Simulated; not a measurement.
# SiC/HfB2: a contact from a semiconductor to a metal, part 2 of 2

Wanted: barrier heights, local density of states and T(E) for SiC/HfB2. The semiconductor is SiC zinc blende(111), undoped, with its far face capped by hydrogen, and the metal is HfB2 AlB2(0001), with SiC wurtzite(0001) between them (whole bilayers). After relaxation the nearest pair at the metal is B–Si at 2.69 Å, at a slant, too long for a bond. The common net has a side of 3.094 Å, which strains the semiconductor by -0.1 %, the layer between by +0.1 % and the metal by -1.8 %, against typed lattice constants near PBE's. The first steps treat the bulk crystals alone.

PBE DFT, plane waves, PAW files (the session's first sound run).

So far. Step 4 (Relaxation): The largest force component on a free atom ends at 0.026 eV/Å. At one or more of this run's solves the program warned of density in the dipole ramp over its bound, where dipole, forces and levels can be off. Step 5 (T(E) from the semiconductor into the metal, atomic …): The semiconductor's channels close between -1.30 and +0.10 eV.

### 6. T(E) from the semiconductor into the metal, atomic planes in the barrier 16, gap between the electrodes 22.42 Å

System of this step: SiC/HfB2. The cell holds 49 atoms: 15 C, 15 Si, 12 B, 6 Hf and 1 H. Its edges and angles: a = 3.094 Å, b = 3.094 Å, c = 72.678 Å, α = 90.0°, β = 90.0°, γ = 120.0°. Regions: left electrode, 14 atoms (7 C and 7 Si); barrier, 16 atoms (8 C and 8 Si); right electrode, 18 atoms (12 B and 6 Hf). Vacuum lies along c.

A thicker layer between them.

input.yaml reads:

```yaml
crystal:
  lattice:
    - [3.094, 0.0, 0.0]
    - [-1.547, 2.6794825993, 0.0]
    - [0.0, 0.0, 72.677641677]
  atoms:
    - { symbol: C, position: [0.66666667, 0.33333333, 0.1114510572] }
    - { symbol: Si, position: [0.0, 0.0, 0.1201544741] }
    - { symbol: C, position: [0.0, 0.0, 0.1462496602] }
    - { symbol: Si, position: [0.33333333, 0.66666667, 0.1549530772] }
    - { symbol: C, position: [0.33333333, 0.66666667, 0.1810482633] }
    - { symbol: Si, position: [0.66666667, 0.33333333, 0.1897516802] }
    - { symbol: C, position: [0.66666667, 0.33333333, 0.2158468663] }
    - { symbol: Si, position: [0.0, 0.0, 0.2245502832] }
[... 37 atom lines left out ...]
    - { symbol: B, position: [0.33333333, 0.66666667, 0.8794788411] }
    - { symbol: B, position: [0.66666667, 0.33333333, 0.8794788411] }
    - { symbol: Hf, position: [0.0, 0.0, 0.9036842716] }
    - { symbol: H, position: [0.66666667, 0.33333333, 0.0963157284] }
kpoints:
  mp_grid: { grid: [12, 12, 1] }
scf:
  occupations: { method: fermi_dirac, width: 0.1 }
  max_iter: 150
hamiltonian:
  xc: pbe
efield:
  axis: 3
  dipole_correction: true
output:
  transmission:
    kmesh: [18, 18]
    e_range: [-2.5, 2.5]
    de: 0.05
    leads: [[5, 7], [39, 42]]
  dos: { projected: true, e_range: [-6, 5], de: 0.05 }
  write_potential: true
  write_density: true
  volumetric_format: npy
```

Launch:

```sh
> dft run input.yaml --threads 4 --pin off --max-ram 10240MiB --backend cpu --events-out ev --progress --plain --runs-dir out
```

The job ended after 6 min (4 threads of Arm Neoverse V1, shared host; peak memory 4.2 GiB).

This step gave:

| Item | Value |
| --- | --- |
| free energy | -109535.9263 eV |
| Fermi energy | 10.96 eV |
| channels of the lower lead | 0.009259 |
| potential step in the lower lead | 38.2 meV |

One spin. The transmission, zone mean by energy, zero at the Fermi level:

energy (eV), transmission, zone mean and a bar:
```
    -2.50      0.075 ##########
    -2.35      0.115 ################
    -2.25      0.123 #################
    -2.10      0.135 ##################
    -1.95      0.131 ##################
    -1.80      0.091 ############
    -1.70      0.083 ###########
    -1.55      0.040 ######
    -1.40      0.003 
    -1.30      0.000 
    -1.15      0.000 
    -1.00      0.000 
    -0.90      0.000 
    -0.75      0.000 
    -0.60      0.000 
    -0.45      0.000 
    -0.35      0.000 
    -0.20      0.000 
    -0.05      0.000 
     0.00      0.000 
     0.05      0.000 
     0.20      0.000 
     0.35      0.000 
     0.45      0.000 
     0.60      0.000 
     0.75      0.000 
     0.90      0.000 
     1.00      0.000 
     1.15      0.000 
     1.30      0.000 
     1.40      0.000 
     1.55      0.001 
     1.70      0.013 ##
     1.80      0.034 #####
     1.95      0.030 ####
     2.10      0.093 #############
     2.20      0.147 ####################
     2.25      0.116 ################
     2.35      0.149 ####################
     2.50      0.220 ##############################
```

One spin. Open channels, zone mean against energy, zero at the Fermi level:

```
energy (eV)  lower lead  upper lead
      -2.50        1.17       0.676
      -2.35       0.972       0.787
      -2.25       0.769       0.787
      -2.10       0.620       0.806
      -1.95       0.472       0.806
      -1.80       0.380       0.731
      -1.70       0.324       0.769
      -1.55       0.157       0.806
      -1.40      0.0278       0.787
      -1.30           0       0.620
      -1.15           0       0.491
      -1.00           0       0.528
      -0.90           0       0.540
      -0.75           0       0.503
      -0.60           0       0.262
      -0.45           0       0.225
      -0.35           0       0.225
      -0.20           0       0.299
      -0.05           0       0.318
       0.00     0.00926       0.244
       0.05     0.00926       0.225
       0.20      0.0278       0.281
       0.35      0.0648       0.485
       0.45       0.102       0.522
       0.60       0.120       0.633
       0.75       0.176       0.713
       0.90       0.176       0.769
       1.00       0.213       0.880
       1.15       0.306        1.02
       1.30       0.306        1.03
       1.40       0.343        1.22
       1.55       0.361        1.35
       1.70       0.472        1.46
       1.80       0.528        1.66
       1.95       0.565        1.65
       2.10       0.602        1.69
       2.25       0.639        1.72
       2.35       0.639        1.63
       2.50       0.806        1.74
```

Projected DOS an atom over height of the atomic layer and energy from the Fermi level. Layers: H C Si C Si C Si C Si C Si C Si C Si C Si C Si C Si C Si C Si C Si C Si C Si B2 Hf B2 Hf B2 Hf B2 Hf B2 Hf B2 Hf; projections on atoms miss part of the total, and the computed bands can run out at the top of the range; a column is the mean of 3 neighbouring layers, the last of those left over.

Ten even steps from '_' (0.00 states/eV) to '@' (1.69 states/eV), each cell a mean:
```
....................::::++--**
....::..........::..::--==::++
............::......::::--::++
....................::::--::**
..______..........__::::--::##
________..........__::::--..##
____________________....::..==
____________________....::..++
____________________::__..__==
____________________..______##
____________________________@@
____________________..__..__--
__________________..::......--
__..__..__..__....::....::..++
..::..::..::..::..::::::::::==
..--::--::--::--::--::----::::
..--::--::----==----::--::::..
::--::--::------::--::------::
..--::--::--::--::--::::::::..
..--::--::::::::::::..::::::..
..::::::::::::::..::..::..::..
::....::..::......::........__
```
Columns: height of the atomic layer (Å) from 7.94 to 65.7 (not evenly spaced); rows upwards: energy from the Fermi level (eV) from -6 to 5.

The semiconductor's channels close between -1.40 and +0.00 eV. In the worse lead the potential repeats within 66 meV, which the program flags as too much for a lead, so the metal lead, which has this step, is on the short side. At one or more of this run's solves the program warned of density in the dipole ramp over its bound, where dipole, forces and levels can be off.

### 7. The first cell with another functional

This step: LDA DFT, plane waves, PAW files; ballistic transmission by layer matching between semi-infinite leads.

System of this step: SiC/HfB2. The cell holds 41 atoms: 11 C, 11 Si, 12 B, 6 Hf and 1 H. Cell: a = 3.094 Å, b = 3.094 Å, c = 62.517 Å, α = 90.0°, β = 90.0°, γ = 120.0°. Regions: left electrode, 14 atoms (7 C and 7 Si); barrier, 8 atoms (4 C and 4 Si); right electrode, 18 atoms (12 B and 6 Hf). Vacuum lies along c.

The first cell is run again with another functional of like gap, which tests the alignment more than the gap.

input.yaml reads:

```yaml
crystal:
  lattice:
    - [3.094, 0.0, 0.0]
    - [-1.547, 2.6794825993, 0.0]
    - [0.0, 0.0, 62.5167970067]
  atoms:
    - { symbol: C, position: [0.66666667, 0.33333333, 0.1295651791] }
    - { symbol: Si, position: [0.0, 0.0, 0.1396831609] }
    - { symbol: C, position: [0.0, 0.0, 0.1700195933] }
    - { symbol: Si, position: [0.33333333, 0.66666667, 0.1801375751] }
    - { symbol: C, position: [0.33333333, 0.66666667, 0.2104740076] }
    - { symbol: Si, position: [0.66666667, 0.33333333, 0.2205919894] }
    - { symbol: C, position: [0.66666667, 0.33333333, 0.2509284218] }
    - { symbol: Si, position: [0.0, 0.0, 0.2610464036] }
[... 29 atom lines left out ...]
    - { symbol: B, position: [0.33333333, 0.66666667, 0.859890557] }
    - { symbol: B, position: [0.66666667, 0.33333333, 0.859890557] }
    - { symbol: Hf, position: [0.0, 0.0, 0.8880300921] }
    - { symbol: H, position: [0.66666667, 0.33333333, 0.1119699079] }
kpoints:
  mp_grid: { grid: [12, 12, 1] }
scf:
  occupations: { method: fermi_dirac, width: 0.1 }
  max_iter: 150
hamiltonian:
  xc: lda
efield:
  axis: 3
  dipole_correction: true
output:
  transmission:
    kmesh: [18, 18]
    e_range: [-2.5, 2.5]
    de: 0.05
    leads: [[5, 7], [31, 34]]
  dos: { projected: true, e_range: [-6, 5], de: 0.05 }
  write_potential: true
  write_density: true
  volumetric_format: npy
```

The job ended after 4.1 min (4 threads; peak memory 3.3 GiB; 16 min of CPU time).

This step gave:

- free energy: -104062.6811 eV
- Fermi energy: 10.68 eV
- channels of the lower lead: 0
- potential step in the lower lead: 14.1 meV
- potential step in the upper lead: 59.7 meV

One spin. Transmission, zone mean against energy, zero at the Fermi level:

energy (eV), transmission, zone mean and a bar:
```
   -2.400      0.108 ################
   -2.200      0.133 ###################
   -2.000      0.143 #####################
   -1.900      0.172 #########################
   -1.800      0.128 ###################
   -1.750      0.147 #####################
   -1.600      0.095 ##############
   -1.400      0.035 #####
   -1.200      0.000 
   -1.000      0.000 
   -0.800      0.000 
   -0.600      0.000 
   -0.400      0.000 
   -0.200      0.000 
    0.000      0.000 
    0.200      0.000 
    0.400      0.000 
    0.600      0.000 
    0.800      0.000 
    1.000      0.001 
    1.200      0.003 
    1.400      0.005 #
    1.600      0.010 #
    1.800      0.042 ######
    2.000      0.069 ##########
    2.200      0.142 #####################
    2.400      0.206 ##############################
```

One spin. The open channels, zone mean by energy, zero at the Fermi level:

```
energy (eV)  lower lead  upper lead
     -2.400        1.24       0.722
     -2.200       0.972       0.806
     -2.000       0.676       0.787
     -1.800       0.472       0.731
     -1.600       0.306       0.806
     -1.400       0.157       0.787
     -1.200           0       0.602
     -1.000           0       0.528
     -0.800           0       0.540
     -0.600           0       0.262
     -0.400           0       0.225
     -0.200           0       0.299
      0.000           0       0.244
      0.200     0.00926       0.281
      0.400      0.0648       0.522
      0.600       0.120       0.633
      0.800       0.139       0.731
      1.000       0.176       0.880
      1.200       0.306        1.02
      1.400       0.343        1.20
      1.600       0.361        1.39
      1.800       0.472        1.59
      2.000       0.528        1.65
      2.200       0.602        1.73
      2.400       0.639        1.65
```

Projected DOS an atom over height of the atomic layer and energy from the Fermi level. Layers: H C Si C Si C Si C Si C Si C Si C Si C Si C Si C Si C Si B2 Hf B2 Hf B2 Hf B2 Hf B2 Hf B2 Hf; projections on atoms miss part of the total, and the computed bands can run out at the top of the range; a column is the mean of 3 neighbouring layers, the last of those left over.

Values in states/eV, 22 rows by 12 columns, each cell a mean:
```
0.27 0.27 0.33 0.26 0.32 0.25 0.28 0.23 0.76 0.58 0.97 0.75
0.25 0.25 0.33 0.28 0.33 0.29 0.38 0.22 0.76 0.47 0.67 0.52
0.27 0.32 0.36 0.29 0.30 0.27 0.33 0.20 0.61 0.39 0.60 0.54
0.21 0.21 0.27 0.25 0.31 0.26 0.31 0.21 0.62 0.37 0.68 0.57
0.18 0.15 0.16 0.14 0.17 0.22 0.23 0.20 0.55 0.39 0.61 0.71
0.07 0.13 0.16 0.14 0.16 0.16 0.17 0.27 0.50 0.35 0.49 0.75
0.03 0.08 0.07 0.07 0.08 0.08 0.07 0.12 0.41 0.32 0.46 0.53
0.02 0.07 0.08 0.06 0.09 0.05 0.02 0.15 0.36 0.28 0.44 0.53
0.01 0.03 0.05 0.05 0.05 0.02 0.04 0.29 0.27 0.15 0.20 0.45
0.00 0.00 0.01 0.01 0.01 0.01 0.02 0.16 0.14 0.06 0.10 0.65
0.00 0.00 0.00 0.00 0.00 0.00 0.01 0.07 0.18 0.08 0.16 0.90
0.00 0.00 0.00 0.00 0.00 0.00 0.02 0.14 0.30 0.12 0.19 0.31
0.06 0.06 0.03 0.06 0.03 0.07 0.10 0.36 0.34 0.19 0.29 0.30
0.18 0.27 0.20 0.31 0.18 0.27 0.19 0.39 0.38 0.28 0.43 0.57
0.24 0.49 0.34 0.49 0.31 0.43 0.27 0.37 0.49 0.38 0.55 0.56
0.34 0.66 0.44 0.62 0.46 0.63 0.40 0.36 0.59 0.52 0.59 0.41
0.33 0.61 0.42 0.59 0.43 0.69 0.53 0.45 0.55 0.53 0.49 0.39
0.35 0.64 0.49 0.60 0.44 0.62 0.52 0.45 0.56 0.65 0.66 0.49
0.31 0.62 0.49 0.60 0.50 0.53 0.41 0.43 0.44 0.45 0.45 0.39
0.34 0.51 0.39 0.49 0.40 0.48 0.35 0.38 0.34 0.39 0.37 0.31
0.31 0.37 0.33 0.39 0.36 0.40 0.33 0.34 0.30 0.34 0.30 0.28
0.40 0.32 0.31 0.37 0.31 0.33 0.30 0.29 0.22 0.24 0.22 0.22
```
Columns: height of the atomic layer (Å) from 7.94 to 54.6 (not evenly spaced); rows upwards: energy from the Fermi level (eV) from -6 to 5.

The semiconductor's channels close between -1.25 and +0.10 eV. In the worse lead the potential repeats within 60 meV, which the program flags as too much for a lead, so the metal lead, which has this step, is on the short side. At one or more of this run's solves the program warned of density in the dipole ramp over its bound, where dipole, forces and levels can be off.

### 8. A check of the settings

This step: PBE DFT, plane waves, PAW files; ballistic transmission by layer matching between semi-infinite leads; changed: output.transmission.kmesh = [27, 27], output.transmission.leads = null.

This run repeats an earlier one, its twin (the mis run, 8 atomic planes between the electrodes), with two settings changed (output.transmission.kmesh, output.transmission.leads; files written aside). It is meant to test whether the mesh across the current is converged and whether the program finds a usable lead, or takes the one named. Where the input is shown as a difference, that is against the step before, not the twin.

Edit input.yaml of step 7 so:

```diff
@@ -53,3 +53,3 @@
 hamiltonian:
-  xc: lda
+  xc: pbe
 efield:
@@ -58,7 +58,3 @@
 output:
-  transmission:
-    kmesh: [18, 18]
-    e_range: [-2.5, 2.5]
-    de: 0.05
-    leads: [[5, 7], [31, 34]]
+  transmission: { kmesh: [27, 27], e_range: [-2.5, 2.5], de: 0.05 }
   dos: { projected: true, e_range: [-6, 5], de: 0.05 }
```

Elapsed: 9.1 min, on 4 threads; peak memory 3.3 GiB; 35 min of CPU time.

Residual by cycle:

cycle, log10 residual and a bar from the least value:
```
        1        0.6 ##############################
        2       -0.1 ############################
        3       -1.1 ########################
        5       -2.0 #####################
        6       -2.6 ###################
        7       -3.3 ################
        8       -3.7 ###############
        9       -4.5 ############
       10       -5.1 ##########
       12       -6.1 ######
       13       -6.8 ####
       14       -7.9
```

The run finished with changed settings (output.transmission.kmesh = [27, 27] and output.transmission.leads = null); it serves as a test.

The mean transmission between -2.50 and +2.50 eV is 0.0453 against 0.0442 in the twin: a change of +2 %, at 2.3 times the CPU time.

Side by side:

```
                              quantity  this run  sound run  difference
            channels of the upper lead   0.28944    0.24383      0.0456
potential step in the upper lead (meV)      72.4       66.5        5.90
```

The two runs differ clearly in the channels of the upper lead: 0.289 against 0.244.

### 9. Summary of results

| Quantity | Value |
| --- | --- |
| valence edge of the semiconductor lead against the Fermi level, 8 planes | -1.30 eV |
| conduction edge of the semiconductor lead against the Fermi level, 8 planes | +0.10 eV |
| valence edge of the semiconductor lead against the Fermi level, 16 planes | -1.40 eV |
| conduction edge of the semiconductor lead against the Fermi level, 16 planes | +0.00 eV |
| valence edge of the semiconductor lead against the Fermi level, LDA | -1.25 eV |
| conduction edge of the semiconductor lead against the Fermi level, LDA | +0.10 eV |

The metal's Fermi level lies in the gap of the semiconductor, 0.10 eV under the first conduction channel and 1.30 eV over the last valence one, as read in the lead, away from the contact; bands can bend on the way there. The edges are read from the typed mesh and energy grid, to 0.05 eV at best. Adding 8 atomic planes to the layer under the metal moves the conduction edge by -0.10 eV. The added planes are copies of a relaxed pair, not bulk, so this is no clean test of a field. LDA moves the edges to -1.25 and +0.10 eV, 1.35 eV apart on the grid against 1.40 eV. The semiconductor is undoped and only a few nanometres thick, with its far face capped by hydrogen. A semilocal functional narrows gaps, and the two barriers add up to the gap, so their sum is too small. No spin-orbit coupling, phonons, disorder or image charges enter; the interfaces are ordered, one cell wide and lattice-matched by strain. Semilocal gaps are too small, which can bring a band edge of the barrier nearer to the Fermi level than it is.

[Logs are printed without paths, hosts, clocks, repeated set-up lines and the standing remarks that a program may print on its own settings, such as how far it seeks lower states.]

[Hosts, paths, dates, database ids (printed as entryN), source tags and the programs' standing remarks are cut or masked in the printed files.]
